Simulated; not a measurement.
## Bi2Te2Se quintuple layer monolayer in a perpendicular field

Aim: how the Bi2Te2Se quintuple layer monolayer screens a field along its normal, and what the field does to its bands. A positive field points along +c.

Calculated with an electronic-structure code; plane-wave DFT, PBE-D3(BJ), built-in PAW.

Report form: the programs' logs are mostly left out.

## Step 1: Set-up

The cell holds 5 atoms: 2 Te, 2 Bi and 1 Se. Cell: a = 4.350 Å, b = 4.350 Å, c = 45.400 Å, α = 90.0°, β = 90.0°, γ = 120.0°. Vacuum lies along c.

Structure file:

```cif
data_structure
_symmetry_space_group_name_H-M 'P 1'
_symmetry_Int_Tables_number 1
_cell_length_a 4.3500
_cell_length_b 4.3500
_cell_length_c 45.4000
_cell_angle_alpha 90.000
_cell_angle_beta 90.000
_cell_angle_gamma 120.000
_cell_volume 743.99
loop_
_atom_site_label
_atom_site_type_symbol
_atom_site_fract_x
_atom_site_fract_y
_atom_site_fract_z
_atom_site_occupancy
Te1 Te 0.33333 0.66667 0.42070 1
Bi2 Bi 0.66667 0.33333 0.45705 1
Se3 Se 0.00000 0.00000 0.50000 1
Bi4 Bi 0.33333 0.66667 0.54295 1
Te5 Te 0.66667 0.33333 0.57930 1
```

## Step 2: Relaxation

The starting cell is a guess, so the in-plane lattice and the atoms are relaxed first, with the slab cut off from its images along the normal.

Input file input.yaml:

```yaml
crystal:
  lattice:
    - [4.35, 0.0, 0.0]
    - [-2.175, 3.7672105065, 0.0]
    - [0.0, 0.0, 45.4000000022]
  atoms:
    - { symbol: Te, position: [0.3333333333, 0.6666666667, 0.4207048458] }
    - { symbol: Bi, position: [0.6666666667, 0.3333333333, 0.4570484581] }
    - { symbol: Se, position: [0.0, 0.0, 0.5] }
    - { symbol: Bi, position: [0.3333333333, 0.6666666667, 0.5429515419] }
    - { symbol: Te, position: [0.6666666667, 0.3333333333, 0.5792951542] }
  periodic: [true, true, false]
kpoints:
  mp_grid: { grid: [12, 12, 1] }
hamiltonian:
  xc: pbe
  dispersion: d3bj
scf:
  occupations: { method: fermi_dirac, width: 0.05 }
  convergence: { dr2_threshold: 1.0e-09 }
relax:
  f_tol: 0.004
  max_steps: 90
  cell: {}
output:
  write_potential: true
  write_density: true
  volumetric_format: npy
```

On the command line:

```console
$ dft run input.yaml --threads 4 --pin off --max-ram 6144MiB --backend cpu --events-out ev --progress --plain --runs-dir out
```

Run time: 34 s. Hardware: 4 threads of Intel Xeon 6975P-C (Granite Rapids), shared host; peak memory 1.7 GiB.

The steps of the relaxation:

| step | energy less that of the first step (eV) | largest force component (eV/Å) | volume (Å³) |
| --- | --- | --- | --- |
| 1 | 0.0000 | 0.9965 | 743.99 |
| 2 | -0.0364 | 0.9364 | 728.64 |
| 3 | -0.1323 | 0.0325 | 728.26 |
| 4 | -0.1361 | 0.0132 | 721.78 |
| 5 | -0.1369 | 0.0006 | 717.73 |
| 6* | -0.1360 | 0.0005 | 717.73 |

Relaxation steps marked * repeat the geometry before them on a plane-wave basis chosen anew for their cell, so energy and pressure can jump there.

Forces are held to the 12 operations that the run works with; a distortion that breaks them can't arise in this run.

| cell as run | before | after | change |
| --- | --- | --- | --- |
| a (Å) | 4.350 | 4.273 | -1.8 % |
| b (Å) | 4.350 | 4.273 | -1.8 % |

The atoms that moved most (Å, along periodic axes as changes of fractional coordinates times the final cell, across vacuum about the mean position):

| atom | dx | dy | dz | length |
| --- | --- | --- | --- | --- |
| Bi4 | 0.000 | 0.000 | -0.097 | 0.097 |
| Bi2 | 0.000 | 0.000 | 0.097 | 0.097 |
| Te1 | 0.000 | 0.000 | -0.032 | 0.032 |
| Te5 | 0.000 | 0.000 | 0.032 | 0.032 |

Final coordinates:

```cif
data_structure
_symmetry_space_group_name_H-M 'P 1'
_symmetry_Int_Tables_number 1
_cell_length_a 4.2725
_cell_length_b 4.2725
_cell_length_c 45.4000
_cell_angle_alpha 90.000
_cell_angle_beta 90.000
_cell_angle_gamma 120.000
_cell_volume 717.73
loop_
_atom_site_label
_atom_site_type_symbol
_atom_site_fract_x
_atom_site_fract_y
_atom_site_fract_z
_atom_site_occupancy
Te1 Te 0.33333 0.66667 0.41999 1
Bi2 Bi 0.66667 0.33333 0.45920 1
Se3 Se 0.00000 0.00000 0.50000 1
Bi4 Bi 0.33333 0.66667 0.54080 1
Te5 Te 0.66667 0.33333 0.58001 1
```

The lattice constant a goes from 4.350 to 4.273 Å.

## Step 3: Single point, field 0

A sawtooth potential applies the field, turning back in the middle of the vacuum. With the dipole correction the typed value is the field outside the slab. The induced dipole is small, so the SCF threshold is tight.

The cell differs from the one that the last finished run ended in (c 45.400 → 25.265 Å).

Input file input.yaml:

```yaml
crystal:
  lattice:
    - [4.2725446585, 0.0, 0.0]
    - [-2.1362723293, 3.7001322131, 0.0]
    - [0.0, 0.0, 25.2649090082]
  atoms:
    - { symbol: Te, position: [0.3333333333, 0.6666666667, 0.3562253083] }
    - { symbol: Bi, position: [0.6666666667, 0.3333333333, 0.4266754355] }
    - { symbol: Se, position: [0.0, 0.0, 0.5] }
    - { symbol: Bi, position: [0.3333333333, 0.6666666667, 0.5733245645] }
    - { symbol: Te, position: [0.6666666667, 0.3333333333, 0.6437746917] }
kpoints:
  mp_grid: { grid: [12, 12, 1] }
  band_path:
    path: [[0, 0, 0], [0.5, 0, 0], [0.33333333, 0.33333333, 0], [0, 0, 0]]
    npoints: 16
hamiltonian:
  xc: pbe
  dispersion: d3bj
scf:
  occupations: { method: fermi_dirac, width: 0.02585 }
  convergence: { dr2_threshold: 1.0e-10 }
efield:
  axis: 3
  dipole_correction: true
  ramp_position: 0.97
  ramp_width: 0.06
  amplitude: 0
output:
  dos: { projected: true, e_range: [-6, 5] }
  write_potential: true
  write_density: true
  volumetric_format: npy
  elf: true
```

The job ended after 10 s (4 threads; peak memory 1.2 GiB).

Numbers from this step:

```
dipole along the normal            : -3.92e-7 e·Å
gap along the path                 : 0.9205 eV
smallest direct gap along the path : 1.242 eV
ionisation energy, upper face      : 5.375 eV
electron affinity, upper face      : 4.455 eV
gap, the smaller of path and mesh  : 0.9205 eV
```

Running mean over a fixed 2.7 Å (it still follows the layers) of the planar mean; the ramp of the sawtooth is left out. Electron's electrostatic potential energy less the Fermi level against z:

| z (Å) | electron's electrostatic potential energy less the Fermi level (eV) |
| --- | --- |
| 4 | 4.89 |
| 5 | 4.89 |
| 6 | 4.83 |
| 7 | 3.98 |
| 8 | 2.31 |
| 9 | -0.794 |
| 10 | -4.90 |
| 11 | -5.63 |
| 12 | -3.80 |
| 13 | -2.81 |
| 14 | -5.44 |
| 15 | -5.36 |
| 16 | -2.08 |
| 17 | 1.64 |
| 18 | 3.44 |
| 19 | 4.77 |
| 20 | 4.88 |
| 21 | 4.89 |
| 22 | 4.89 |

The density of states has structure finer than the step of the table below, so its rows give means over 0.25 eV, whole bins alone (the curve runs from -6 to 2.41 eV). Peaks (eV: height): -3.680: 12.4, -2.280: 9.46, -1.560: 19.2, -1.290: 9.63, -1.230: 12.0, -0.840: 12.8, 1.990: 11.8.

The density of states by energy, zero at the Fermi level of the run, which the smearing sets inside the gap; means over each step:

| energy (eV) | density of states (states/eV a cell) |
| --- | --- |
| -5.25 | 0 |
| -5.00 | 1.50 |
| -4.75 | 2.34 |
| -4.50 | 1.44 |
| -4.25 | 1.97 |
| -4.00 | 2.45 |
| -3.75 | 4.33 |
| -3.50 | 3.78 |
| -3.25 | 4.88 |
| -3.00 | 3.88 |
| -2.75 | 4.20 |
| -2.50 | 5.35 |
| -2.25 | 5.09 |
| -2.00 | 2.88 |
| -1.75 | 2.83 |
| -1.50 | 5.96 |
| -1.25 | 7.91 |
| -1.00 | 4.83 |
| -0.75 | 5.30 |
| -0.50 | 1.86 |
| -0.25 | 0 |
| 0.00 | 0 |
| 0.25 | 0 |
| 0.50 | 0.0388 |
| 0.75 | 0.188 |
| 1.00 | 1.08 |
| 1.25 | 2.75 |
| 1.50 | 5.49 |
| 1.75 | 4.60 |
| 2.00 | 4.56 |
| 2.25 | 5.82 |

Projected DOS per atom over height of the atomic layer and energy from the Fermi level. Layers: Te Bi Se Bi Te from below.

Ten even steps from '0' (0.00 states/eV) to '9' (1.89 states/eV), each cell a mean:
```
47074
46064
47074
12021
00000
00000
00000
10101
81718
91919
71617
42124
74347
53435
43534
44644
13531
12321
12321
01110
00000
00000
```
Columns: height of the atomic layer (Å) from 9 to 16.3; rows upwards: energy from the Fermi level (eV) from -5.96 to 2.41.

Electronic bands along the path, in eV, zero at the Fermi level of the run, which the smearing sets inside the gap:

| point | band 36 | band 37 | band 38 | band 39 | band 40 | band 41 | band 42 | band 43 |
| --- | --- | --- | --- | --- | --- | --- | --- | --- |
| Γ | -1.13 | -0.89 | -0.83 | -0.83 | 0.44 | 1.29 | 1.29 | 2.01 |
| halfway | -1.78 | -1.52 | -0.97 | -0.60 | 0.97 | 1.88 | 2.29 | 2.58 |
| M | -2.28 | -1.57 | -1.19 | -1.17 | 1.17 | 1.92 | 1.98 | 2.90 |
| halfway | -2.53 | -1.53 | -1.30 | -0.85 | 1.69 | 1.74 | 2.24 | 3.18 |
| K | -2.72 | -1.81 | -0.97 | -0.97 | 1.38 | 2.44 | 2.44 | 3.27 |
| halfway | -1.91 | -1.34 | -0.83 | -0.76 | 1.56 | 1.70 | 2.06 | 2.73 |
| Γ | -1.13 | -0.89 | -0.83 | -0.83 | 0.44 | 1.29 | 1.29 | 2.01 |

Valence density in the ca plane at fractional y = 0.333, with atoms of Bi and Te within 0.2 Å of it. It is the smooth field of the valence electrons, not physical close to the nuclei.

Ten steps, logarithmic in the rise over the least value, from '0' (0 e/Å³) to '9' (14 e/Å³), each cell a mean:
```
00000000000000111222221111101111222221000000
00000000000000011245542100000012345532100000
00000000000000012468763100000012379863100000
00000000000000012478874200000012489973200000
00000000000000012467763100000012368863100000
00000000000000011245542100000011234432100000
00000000000001111122221111111111222221000000
00000000000011121111111111111111111100000000
00000000000011222110001122212221110000000000
00000000000011222110001122212221110000000000
00000000000001111111111111111111111110000000
```
Columns run along c (16.0 Å, from fractional 0.15 to 0.78 of the cell), rows up along a (4.3 Å). Atoms in or near the plane, at fractional coordinates: Bi at (0.43, 0.67), Te at (0.64, 0.67).

ELF in the ca plane at fractional y = 0.333, with atoms of Bi and Te within 0.2 Å of it. It is the smooth field of the valence electrons, not physical close to the nuclei.

Values, 6 rows by 16 columns, each cell a mean:
```
0.00 0.00 0.00 0.05 0.23 0.37 0.36 0.39 0.26 0.19 0.14 0.47 0.53 0.67 0.47 0.07
0.00 0.00 0.00 0.00 0.03 0.14 0.32 0.24 0.33 0.04 0.11 0.48 0.14 0.51 0.66 0.15
0.00 0.00 0.00 0.01 0.05 0.17 0.34 0.30 0.31 0.05 0.11 0.49 0.22 0.55 0.64 0.13
0.00 0.00 0.01 0.09 0.35 0.47 0.37 0.34 0.28 0.27 0.18 0.42 0.58 0.65 0.36 0.05
0.00 0.00 0.02 0.23 0.63 0.63 0.42 0.14 0.50 0.52 0.29 0.28 0.24 0.16 0.04 0.00
0.00 0.00 0.02 0.20 0.59 0.63 0.41 0.17 0.45 0.48 0.27 0.30 0.36 0.29 0.08 0.01
```
Columns run along c (16.0 Å, from fractional 0.15 to 0.78 of the cell), rows up along a (4.3 Å). Atoms in or near the plane, at fractional coordinates: Bi at (0.43, 0.67), Te at (0.64, 0.67).

Electrostatic potential energy in the ca plane at fractional y = 0.333, with atoms of Bi and Te within 0.2 Å of it. With pseudopotentials it is smooth inside the atoms' cores, unlike the true potential.

Ten even steps from '0' (-35 eV) to '9' (6 eV), each cell a mean:
```
99999999999999999999998766789999999888876789
99999999999999999999987300268999999987445468
99999999999999999999984000037999999985599847
99999999999999999999973000027899999985799957
99999999999999999999984000037999999986499747
99999999999999999999987411368999999988544468
99999999999999999999998777789999998888877889
99999999999999999998889988999999988888999999
99999999999999999988789999999888887778999999
99999999999999999988889999999888887778999999
99999999999999999998889888899999988888999999
```
Columns run along c (16.0 Å, from fractional 0.07 to 0.71 of the cell; values clipped at the 3rd and 97th percentile), rows up along a (4.3 Å). Atoms in or near the plane, at fractional coordinates: Bi at (0.43, 0.67), Te at (0.64, 0.67).

The gap is 0.92 eV, with the valence edge 5.38 eV and the conduction edge 4.45 eV under the upper vacuum level. Spin-orbit coupling, left out in this run, matters for the bands of elements this heavy.

## Step 4: Atoms held, field 0.1 V/Å

Edit input.yaml of step 3 so:

```diff
@@ -27,5 +27,4 @@
   ramp_width: 0.06
-  amplitude: 0
+  amplitude: 0.1
 output:
-  dos: { projected: true, e_range: [-6, 5] }
   write_potential: true
@@ -33,2 +32 @@
   volumetric_format: npy
-  elf: true
```

Wall time 11 s (4 threads); peak memory 1 GiB; 42 s of CPU time.

The dipole is 0.0842 e·Å, and the gap 0.920 eV.

## Step 5: Single point, field -0.1 V/Å

Edit input.yaml of step 4 so:

```diff
@@ -27,3 +27,3 @@
   ramp_width: 0.06
-  amplitude: 0.1
+  amplitude: -0.1
 output:
```

Wall time 11 s (4 threads); peak memory 1 GiB; 41 s of CPU time.

The dipole is -0.0842 e·Å, and the gap 0.920 eV.

## Step 6: Response, atoms held

This step: plane-wave DFT, PBE-D3(BJ), built-in PAW; response to a field along the normal, atoms held.

The dipoles give the slope, and the difference of two potentials shows where the field is screened.

Numbers from this step:

- equivalent conductor thickness p/(ε₀AE): 9.642 Å
- distance between the outer atoms: 7.265 Å

Dipole of the cell against applied field:

| applied field (V/Å) | dipole of the cell (e·Å) |
| --- | --- |
| -0.1000 | -0.0842 |
| 0.0000 | -3.9e-7 |
| 0.1000 | 0.0842 |

Local field over the applied field, running mean. From the potentials at -0.1 and 0.1 V/Å; running mean over 2.5 Å. Table of local field over applied field by z:

| z (Å) | local field over applied field |
| --- | --- |
| 5 | 0.993 |
| 6 | 0.949 |
| 7 | 0.756 |
| 8 | 0.414 |
| 9 | 0.111 |
| 10 | 0.0165 |
| 11 | 0.0262 |
| 12 | 0.0412 |
| 13 | 0.0409 |
| 14 | 0.0320 |
| 15 | 0.0154 |
| 16 | 0.0636 |
| 17 | 0.322 |
| 18 | 0.672 |
| 19 | 0.918 |
| 20 | 0.988 |
| 21 | 0.999 |

Electrons, planar mean, per unit field. Induced electron density against z:

| z (Å) | induced electron density (e/Å³ per V/Å) |
| --- | --- |
| 5 | 3.2e-5 |
| 6 | 2.5e-4 |
| 7 | 0.00149 |
| 8 | 0.00318 |
| 9 | 8.5e-4 |
| 10 | -6.6e-5 |
| 11 | -2.0e-4 |
| 12 | 1.6e-4 |
| 13 | -1.3e-4 |
| 14 | -2.3e-5 |
| 15 | 4.7e-4 |
| 16 | -4.4e-4 |
| 17 | -0.00232 |
| 18 | -0.00217 |
| 19 | -4.2e-4 |
| 20 | -5.6e-5 |
| 21 | -6.2e-6 |

The smaller of the gaps on the path and on the k-mesh, counted as 0 under 0.03 eV. The gap stays at 0.920 eV for applied field from -0.1 to 0.1 V/Å.

By hand: between -0.1 and 0.1 V/Å the dipole changes by 0.1685 e·Å, a slope of 0.8424 e·Å²/V. A perfect conductor of thickness t has p = ε₀AEt, so t = 180.95 × 0.8424 / 15.809 = 9.64 Å (e/ε₀ = 180.95 V·Å, A in Å²).

The induced dipole is that of a conductor 9.64 Å thick.

## Step 7: What came out

```json
{
  "gap without field": "0.921 eV",
  "ionisation energy, upper face": "5.38 eV",
  "electron affinity, upper face": "4.45 eV",
  "equivalent conductor thickness, atoms held": "9.64 Å"
}
```

What this shows: The induced dipole equals that of a perfect conductor 9.64 Å thick, while the outer atoms lie 7.26 Å apart; an out-of-plane ε follows only once a thickness t is chosen, by 1 − 1/ε = 9.64 Å / t. The gap stays within 0.01 eV of 0.92 eV over the fields run, up to 0.1 V/Å in size. Semilocal functionals give gaps that are too small, and excitons are not included. Spin-orbit coupling is left out, which matters for the bands of elements this heavy.

[Logs are printed without paths, hosts, clocks, repeated set-up lines and the standing remarks that a program may print on its own settings, such as how far it seeks lower states.]

[Hosts, paths, dates, database ids (printed as entryN), source tags and the programs' standing remarks are cut or masked in the printed files.]

[Maps of the electrostatic potential energy from the program leave out the sawtooth potential of an applied field or a dipole correction, so their vacuum need not be flat; planar profiles and work functions include it.]
